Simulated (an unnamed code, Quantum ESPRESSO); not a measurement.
# CsGeBr3 (Pm-3m): zone-centre phonons, part 2 of 3

Aim: the zone-centre modes of CsGeBr3 (Pm-3m).

Quantum ESPRESSO 8.0 development, patched; DFT LDA, scalar-relativistic, plane waves, PseudoDojo norm-conserving pseudopotentials.

So far. Step 2 (A first look): A gap of 0.53 eV opens on this mesh, so the crystal is taken as an insulator; the start stands at -2.2 GPa. Step 4 (Ground state): The cell stands at -0.23 GPa, close enough for stiff modes, while soft ones can move. The relaxed cell has a = 5.382 Å (conventional setting).

**5. Zone-centre response**

At q = 0 one unit cell holds all displacements; symmetry groups them into irreducible representations that are solved one by one. With smeared occupations no response to a homogeneous field can be asked.

ph.in

```
phonons
 &inputph
    prefix='x',
    outdir='./tmp',
    fildyn='g.dyn',
    tr2_ph=1.0d-18,
    alpha_mix(1)=0.4,
    nmix_ph=8,
 /
0.000000000 0.000000000 0.000000000
```

Started as:

```sh
OMP_NUM_THREADS=1 mpirun -n 8 ph.x -nk 8 -in ph.in > ph.out
```

Log:

```text
[banners, grids, parts of the stress and lines that vanish by symmetry left out]
[banner, memory and clock lines left out]
Program PHONON v.8.0dev

     Dynamical matrices for q-points given in input
     (   1q-points):
       N         xq(1)         xq(2)         xq(3)
       1   0.000000000   0.000000000   0.000000000

     ./tmp/x.save/

     IMPORTANT: XC functional enforced from input :
     Exchange-correlation= PW
                           (   1   4   0   0   0   0   0)
     Any further DFT definition will be discarded
     Please, verify this is what you really want

     G-vector sticks info

     Reading collected, re-writing distributed wavefunctions in ./tmp/

     Number and degeneracy of irreps per q-point
       N         xq(1)         xq(2)         xq(3)   N irreps
       1   0.000000000   0.000000000   0.000000000       5
        3   3   3   3   3

     Calculation of q =    0.0000000   0.0000000   0.0000000

     phonons

     bravais-lattice index     =            1
     lattice parameter (alat)  =      10.1714  a.u.
     unit-cell volume          =    1052.3006 (a.u.)^3
     number of atoms/cell      =            5
     number of atomic types    =            3
     kinetic-energy cut-off    =      70.0000  Ry
     charge density cut-off    =     280.0000  Ry
     convergence threshold     =      1.0E-18
     beta                      =       0.4000
     number of iterations used =            8
     Exchange-correlation= PW
                           (   1   4   0   0   0   0   0)

     celldm(1)=   10.17138  celldm(2)=    0.00000  celldm(3)=    0.00000
     celldm(4)=    0.00000  celldm(5)=    0.00000  celldm(6)=    0.00000

     crystal axes: (cart. coord. in units of alat)
               a(1) = (  1.0000  0.0000  0.0000 )
               a(2) = (  0.0000  1.0000  0.0000 )
               a(3) = (  0.0000  0.0000  1.0000 )

     reciprocal axes: (cart. coord. in units 2 pi/alat)
               b(1) = (  1.0000  0.0000  0.0000 )
               b(2) = (  0.0000  1.0000  0.0000 )
               b(3) = (  0.0000  0.0000  1.0000 )

     Atoms inside the unit cell:

     Cartesian axes

     site n.  atom      mass           positions (alat units)
        1  Cs    132.9055   tau(    1) = (    0.00000    0.00000    0.00000  )
        2  Ge     72.6300   tau(    2) = (    0.50000    0.50000    0.50000  )
        3  Br     79.9040   tau(    3) = (    0.50000    0.50000    0.00000  )
        4  Br     79.9040   tau(    4) = (    0.50000    0.00000    0.50000  )
        5  Br     79.9040   tau(    5) = (    0.00000    0.50000    0.50000  )

     Computing dynamical matrix for
                    q = (   0.0000000   0.0000000   0.0000000 )

     49 Sym.Ops. (with q -> -q+G )

     G cutoff =  733.7670  (  83119 G-vectors)     FFT grid: ( 60, 60, 60)

     number of k points=    20  Gaussian smearing, width (Ry)=  0.0030
                       cart. coord. in units 2pi/alat
        k(    1) = (   0.0000000   0.0000000   0.0000000), wk =   0.0092593
        k(    2) = (   0.0000000   0.0000000   0.1666667), wk =   0.0555556
        k(    3) = (   0.0000000   0.0000000   0.3333333), wk =   0.0555556
        [... further k-points left out ...]

     PseudoPot. # 1 for Cs read from file:
     ./pseudo/Cs.upf
     Pseudo is Norm-conserving + core correction, Zval =  9.0
     Using radial grid of 2328 points,  8 beta functions with:
                l(1) =   0
                l(2) =   0
                l(3) =   1
                l(4) =   1
                l(5) =   2
                l(6) =   2
                l(7) =   3
                l(8) =   3

     PseudoPot. # 2 for Ge read from file:
     ./pseudo/Ge.upf
     Pseudo is Norm-conserving + core correction, Zval = 14.0
     Using radial grid of 1524 points,  6 beta functions with:
                l(1) =   0
                l(2) =   0
                l(3) =   1
                l(4) =   1
                l(5) =   2
                l(6) =   2

     PseudoPot. # 3 for Br read from file:
     ./pseudo/Br.upf
     Pseudo is Norm-conserving + core correction, Zval =  7.0
     Using radial grid of 1084 points,  6 beta functions with:
                l(1) =   0
                l(2) =   0
                l(3) =   1
                l(4) =   1
                l(5) =   2
                l(6) =   2

     Mode symmetry, O_h (m-3m)  point group:

     Atomic displacements:
     There are    5 irreducible representations

     Representation     1      3 modes -  To be done

     Representation     2      3 modes -  To be done

     Representation     3      3 modes -  To be done

     Representation     4      3 modes -  To be done

     Representation     5      3 modes -  To be done

     Alpha used in Ewald sum =   2.6000

     Representation #   1 modes #   1   2   3

     Self-consistent Calculation

     The passes end when |ddv_scf|^2 is under  2.6E-20 (on this mesh; tr2_ph alone asks  1.0E-18)
      iter #   1   av.it.:   5.7
      thresh= 1.000E-02 alpha_mix =  0.400 |ddv_scf|^2 =  6.198E-08
      iter #   2   av.it.:  15.9
      thresh= 2.489E-05 alpha_mix =  0.400 |ddv_scf|^2 =  2.364E-09
      iter #   3   av.it.:  16.6
      thresh= 4.863E-06 alpha_mix =  0.400 |ddv_scf|^2 =  2.303E-10
      iter #   4   av.it.:  16.2
      thresh= 1.518E-06 alpha_mix =  0.400 |ddv_scf|^2 =  1.539E-11
      iter #   5   av.it.:  16.4
      thresh= 3.923E-07 alpha_mix =  0.400 |ddv_scf|^2 =  3.348E-13
      iter #   6   av.it.:  16.8
      thresh= 5.786E-08 alpha_mix =  0.400 |ddv_scf|^2 =  2.272E-14
      iter #   7   av.it.:  17.1
      thresh= 1.507E-08 alpha_mix =  0.400 |ddv_scf|^2 =  6.418E-16
      iter #   8   av.it.:  16.9
      thresh= 2.533E-09 alpha_mix =  0.400 |ddv_scf|^2 =  3.642E-17
      iter #   9   av.it.:  17.0
      thresh= 6.035E-10 alpha_mix =  0.400 |ddv_scf|^2 =  2.166E-18
      iter #  10   av.it.:  17.0
      thresh= 1.472E-10 alpha_mix =  0.400 |ddv_scf|^2 =  4.036E-20
      iter #  11   av.it.:  17.1
      thresh= 2.009E-11 alpha_mix =  0.400 |ddv_scf|^2 =  3.508E-21

     End of self-consistent calculation

     Convergence has been achieved

     Representation #   2 modes #   4   5   6

     Self-consistent Calculation

     The passes end when |ddv_scf|^2 is under  2.6E-20 (on this mesh; tr2_ph alone asks  1.0E-18)
      iter #   1   av.it.:   8.0
      thresh= 1.000E-02 alpha_mix =  0.400 |ddv_scf|^2 =  1.295E-06
      iter #   2   av.it.:  15.6
      thresh= 1.138E-04 alpha_mix =  0.400 |ddv_scf|^2 =  9.673E-08
      iter #   3   av.it.:  15.4
      thresh= 3.110E-05 alpha_mix =  0.400 |ddv_scf|^2 =  1.690E-09
[...]
End of self-consistent calculation

     Convergence has been achieved

     Representation #   3 modes #   7   8   9

     Self-consistent Calculation

     The passes end when |ddv_scf|^2 is under  2.6E-20 (on this mesh; tr2_ph alone asks  1.0E-18)
[...]
End of self-consistent calculation

     Convergence has been achieved

     Representation #   4 modes #  10  11  12

     Self-consistent Calculation

     The passes end when |ddv_scf|^2 is under  2.6E-20 (on this mesh; tr2_ph alone asks  1.0E-18)
[...]
End of self-consistent calculation

     Convergence has been achieved

     Representation #   5 modes #  13  14  15

     Self-consistent Calculation

     The passes end when |ddv_scf|^2 is under  2.6E-20 (on this mesh; tr2_ph alone asks  1.0E-18)
[...]
iter #   3   av.it.:  15.3
      thresh= 4.331E-06 alpha_mix =  0.400 |ddv_scf|^2 =  6.005E-11
      iter #   4   av.it.:  15.8
      thresh= 7.749E-07 alpha_mix =  0.400 |ddv_scf|^2 =  3.987E-13
      iter #   5   av.it.:  15.7
      thresh= 6.314E-08 alpha_mix =  0.400 |ddv_scf|^2 =  4.767E-14
      iter #   6   av.it.:  16.2
      thresh= 2.183E-08 alpha_mix =  0.400 |ddv_scf|^2 =  2.453E-16
      iter #   7   av.it.:  16.5
      thresh= 1.566E-09 alpha_mix =  0.400 |ddv_scf|^2 =  1.017E-18
      iter #   8   av.it.:  15.9
      thresh= 1.008E-10 alpha_mix =  0.400 |ddv_scf|^2 =  2.156E-19
      iter #   9   av.it.:  16.3
      thresh= 4.644E-11 alpha_mix =  0.400 |ddv_scf|^2 =  1.357E-21

     End of self-consistent calculation

     Convergence has been achieved

     Number of q in the star =    1
     List of q in the star:
          1   0.000000000   0.000000000   0.000000000

     Diagonalizing the dynamical matrix

     q = (    0.000000000   0.000000000   0.000000000 )

 **************************************************************************
     freq (    1) =      -0.780426 [THz] =     -26.032196 [cm-1]
     freq (    2) =      -0.780426 [THz] =     -26.032196 [cm-1]
     freq (    3) =      -0.780426 [THz] =     -26.032196 [cm-1]
     freq (    4) =       0.037366 [THz] =       1.246382 [cm-1]
     freq (    5) =       0.037366 [THz] =       1.246382 [cm-1]
     freq (    6) =       0.037366 [THz] =       1.246382 [cm-1]
     freq (    7) =       1.328181 [THz] =      44.303347 [cm-1]
     freq (    8) =       1.328181 [THz] =      44.303347 [cm-1]
     freq (    9) =       1.328181 [THz] =      44.303347 [cm-1]
     freq (   10) =       1.489253 [THz] =      49.676133 [cm-1]
     freq (   11) =       1.489253 [THz] =      49.676133 [cm-1]
     freq (   12) =       1.489253 [THz] =      49.676133 [cm-1]
     freq (   13) =       1.704795 [THz] =      56.865833 [cm-1]
     freq (   14) =       1.704795 [THz] =      56.865833 [cm-1]
     freq (   15) =       1.704795 [THz] =      56.865833 [cm-1]
 **************************************************************************

     Mode symmetry, O_h (m-3m)  point group:

     freq (   1-   3) =        -26.0  [cm-1]   --> T_1u G_15  G_4- I
     freq (   4-   6) =          1.2  [cm-1]   --> T_1u G_15  G_4- I
     freq (   7-   9) =         44.3  [cm-1]   --> T_1u G_15  G_4- I
     freq (  10-  12) =         49.7  [cm-1]   --> T_2u G_25  G_5-
     freq (  13-  15) =         56.9  [cm-1]   --> T_1u G_15  G_4- I
```

Hardware: 8 MPI ranks of Arm Neoverse V2, shared host.

Read from the output:

| Property | Result |
| --- | --- |
| largest acoustic frequency at the zone centre before the sum rule | 1.25 cm⁻¹ |
| highest optical zone-centre mode (no LO-TO term) | 56.87 cm⁻¹ |
| lowest optical zone-centre mode | -26.03 cm⁻¹ |

The acoustic modes at Γ come out as far as 1.2 cm⁻¹ from zero, where they should vanish, a small numerical error. The lowest optical mode is imaginary, 26i cm⁻¹, an instability at this level and on this k mesh.

**6. Modes with the sum rule**

A rigid shift of the crystal must cost nothing, but grids and finite bases break this; the acoustic sum rule is imposed before the matrix is diagonalised again.

dynmat.in

```
 &input
    fildyn='g.dyn',
    asr='simple',
    fileig='dynmat.eig',
 /
```

Started as:

```sh
dynmat.x -in dynmat.in > dynmat.out
```

Log:

```text
[banner, memory and clock lines left out]
Program DYNMAT v.8.0dev

     Reading Dynamical Matrix from file g.dyn
     ...Force constants read
     ...epsilon and Z* not read (not found on file)
     A direction for q was not specified:TO-LO splitting will be absent

     Polarizability (A^3 units)
     multiply by 1.000000 for Clausius-Mossotti correction (not under assume_isolated = 'mt')
         0.000000    0.000000    0.000000
         0.000000    0.000000    0.000000
         0.000000    0.000000    0.000000

     IR activities are in (D/A)^2/amu units

# mode   [cm-1]    [THz]      IR
    1    -26.17   -0.7845    0.0000
    2    -26.17   -0.7845    0.0000
    3    -26.17   -0.7845    0.0000
    4     -0.00   -0.0000    0.0000
    5     -0.00   -0.0000    0.0000
    6      0.00    0.0000    0.0000
    7     44.29    1.3278    0.0000
    8     44.29    1.3278    0.0000
    9     44.29    1.3278    0.0000
   10     49.68    1.4893    0.0000
   11     49.68    1.4893    0.0000
   12     49.68    1.4893    0.0000
   13     56.87    1.7048    0.0000
   14     56.87    1.7048    0.0000
   15     56.87    1.7048    0.0000

[end of the log left out, with the tail of the file of modes that dynmat.x writes under the same name]
```

Numbers from this step:

```
lowest optical zone-centre mode : -26.17 cm⁻¹
```

Unit eigenvectors of the mass-weighted matrix after the sum rule; no LO-TO term. The modes at Γ (shares of kinetic energy by element, %) (negative means imaginary):

| mode | frequency (cm⁻¹) | Cs % | Ge % | Br % |
| --- | --- | --- | --- | --- |
| 1 | -26.2 | 0 | 71 | 29 |
| 2 | -26.2 | 0 | 71 | 29 |
| 3 | -26.2 | 0 | 71 | 29 |
| 4 | 0.0 | 30 | 16 | 54 |
| 5 | 0.0 | 30 | 16 | 54 |
| 6 | 0.0 | 30 | 16 | 54 |
| 7 | 44.3 | 62 | 10 | 28 |
| 8 | 44.3 | 62 | 10 | 28 |
| 9 | 44.3 | 62 | 10 | 28 |
| 10 | 49.7 | 0 | 0 | 100 |
| 11 | 49.7 | 0 | 0 | 100 |
| 12 | 49.7 | 0 | 0 | 100 |
| 13 | 56.9 | 9 | 2 | 89 |
| 14 | 56.9 | 9 | 2 | 89 |
| 15 | 56.9 | 9 | 2 | 89 |

Displacements in mode 2 (-26.2 cm⁻¹), the largest set to 1:
```
Cs1  0.00  0.00 -0.01
Ge2 -0.24 -0.04  1.00
Br3  0.04  0.01 -0.57
Br4  0.04  0.03 -0.16
Br5  0.14  0.01 -0.16
```

Displacements in mode 7 (44.3 cm⁻¹), the largest set to 1:
```
Cs1  0.00 -0.07  1.00
Ge2  0.00  0.04 -0.56
Br3  0.00  0.01 -0.84
Br4  0.00  0.06 -0.16
Br5  0.00  0.01 -0.16
```

The rule moves no optical mode by more than 0.2 cm⁻¹.

**7. Sum rules set otherwise: a sum rule for molecules or wires on a crystal**

This rule also removes rotations, which suits wires and not a crystal; it is tried to see the harm.

dynmat.in

```
 &input
    fildyn='g.dyn',
    asr='one-dim',
    fileig='dynmat.eig',
 /
```

Started as:

```sh
dynmat.x -in dynmat.in > dynmat.out
```

Log:

```text
[banner, memory and clock lines left out]
Program DYNMAT v.8.0dev

     Reading Dynamical Matrix from file g.dyn
     ...Force constants read
     ...epsilon and Z* not read (not found on file)
asr rotation axis in 1D system=    3
     Acoustic Sum Rule: || Z*(ASR) - Z*(orig)|| =    0.000000E+00
     Acoustic Sum Rule: ||dyn(ASR) - dyn(orig)||=    1.553224E-02
     A direction for q was not specified:TO-LO splitting will be absent

     Polarizability (A^3 units)
     multiply by 1.000000 for Clausius-Mossotti correction (not under assume_isolated = 'mt')
         0.000000    0.000000    0.000000
         0.000000    0.000000    0.000000
         0.000000    0.000000    0.000000

     IR activities are in (D/A)^2/amu units

# mode   [cm-1]    [THz]      IR
    1    -26.04   -0.7806    0.0000
    2    -26.04   -0.7806    0.0000
    3    -24.14   -0.7237    0.0000
    4     -0.00   -0.0000    0.0000
    5     -0.00   -0.0000    0.0000
    6      0.00    0.0000    0.0000
    7      0.00    0.0000    0.0000
    8     44.30    1.3280    0.0000
    9     44.30    1.3280    0.0000
   10     47.44    1.4223    0.0000
   11     49.68    1.4893    0.0000
   12     49.68    1.4893    0.0000
   13     56.66    1.6985    0.0000
   14     56.87    1.7048    0.0000
   15     56.87    1.7048    0.0000

      0.000000 [THz] =       0.000001 [cm-1]
[end of the log left out, with the tail of the file of modes that dynmat.x writes under the same name]
```

The program raised no error, yet the settings are not those of a careful run.

The fault: a sum rule for molecules or wires on a crystal; 1 optical mode is projected out to zero frequency, as if it were a rotation.

For a crystal the rule has to be 'simple' or 'crystal'.

Zone-centre frequencies as printed; negative means imaginary. Modes:

| mode | frequency (cm⁻¹) |
| --- | --- |
| 1 | -26.04 |
| 2 | -26.04 |
| 3 | -24.14 |
| 4 | 0 |
| 5 | 0 |
| 6 | 0 |
| 7 | 0 |
| 8 | 44.3 |
| 9 | 44.3 |
| 10 | 47.44 |
| 11 | 49.68 |
| 12 | 49.68 |
| 13 | 56.66 |
| 14 | 56.87 |
| 15 | 56.87 |

**8. Sum rules set otherwise (asr no)**

Without the rule the raw error of the acoustic modes shows.

dynmat.in

```
 &input
    fildyn='g.dyn',
    asr='no',
    fileig='dynmat.eig',
 /
```

Started as:

```sh
dynmat.x -in dynmat.in > dynmat.out
```

Log:

```text
[banner, memory and clock lines left out]
Program DYNMAT v.8.0dev

     Reading Dynamical Matrix from file g.dyn
     ...Force constants read
     ...epsilon and Z* not read (not found on file)
     A direction for q was not specified:TO-LO splitting will be absent

     Polarizability (A^3 units)
     multiply by 1.000000 for Clausius-Mossotti correction (not under assume_isolated = 'mt')
         0.000000    0.000000    0.000000
         0.000000    0.000000    0.000000
         0.000000    0.000000    0.000000

     IR activities are in (D/A)^2/amu units

# mode   [cm-1]    [THz]      IR
    1    -26.03   -0.7804    0.0000
    2    -26.03   -0.7804    0.0000
    3    -26.03   -0.7804    0.0000
    4      1.25    0.0373    0.0000
    5      1.25    0.0373    0.0000
    6      1.25    0.0373    0.0000
    7     44.30    1.3282    0.0000
    8     44.30    1.3282    0.0000
    9     44.30    1.3282    0.0000
   10     49.68    1.4893    0.0000
   11     49.68    1.4893    0.0000
   12     49.68    1.4893    0.0000
   13     56.87    1.7048    0.0000
   14     56.87    1.7048    0.0000
   15     56.87    1.7048    0.0000

[end of the log left out, with the tail of the file of modes that dynmat.x writes under the same name]
```

Read from the output:

| Property | Result |
| --- | --- |
| lowest optical zone-centre mode | -26.03 cm⁻¹ |

Zone-centre frequencies as printed; negative means imaginary. Modes:

| mode | frequency (cm⁻¹) |
| --- | --- |
| 1 | -26.03 |
| 2 | -26.03 |
| 3 | -26.03 |
| 4 | 1.25 |
| 5 | 1.25 |
| 6 | 1.25 |
| 7 | 44.3 |
| 8 | 44.3 |
| 9 | 44.3 |
| 10 | 49.68 |
| 11 | 49.68 |
| 12 | 49.68 |
| 13 | 56.87 |
| 14 | 56.87 |
| 15 | 56.87 |

Against the first rule no mode moves by more than 1.3 cm⁻¹.

(Part 2 of 3 ends here.)

[Host names and launcher messages were left out of these logs when they were recorded.]

[Logs are printed without paths, hosts, clocks, repeated set-up lines and the standing remarks that a program may print on its own settings, such as how far it seeks lower states.]

[Hosts, paths, dates, database ids (printed as entryN), source tags and the programs' standing remarks are cut or masked in the printed files.]
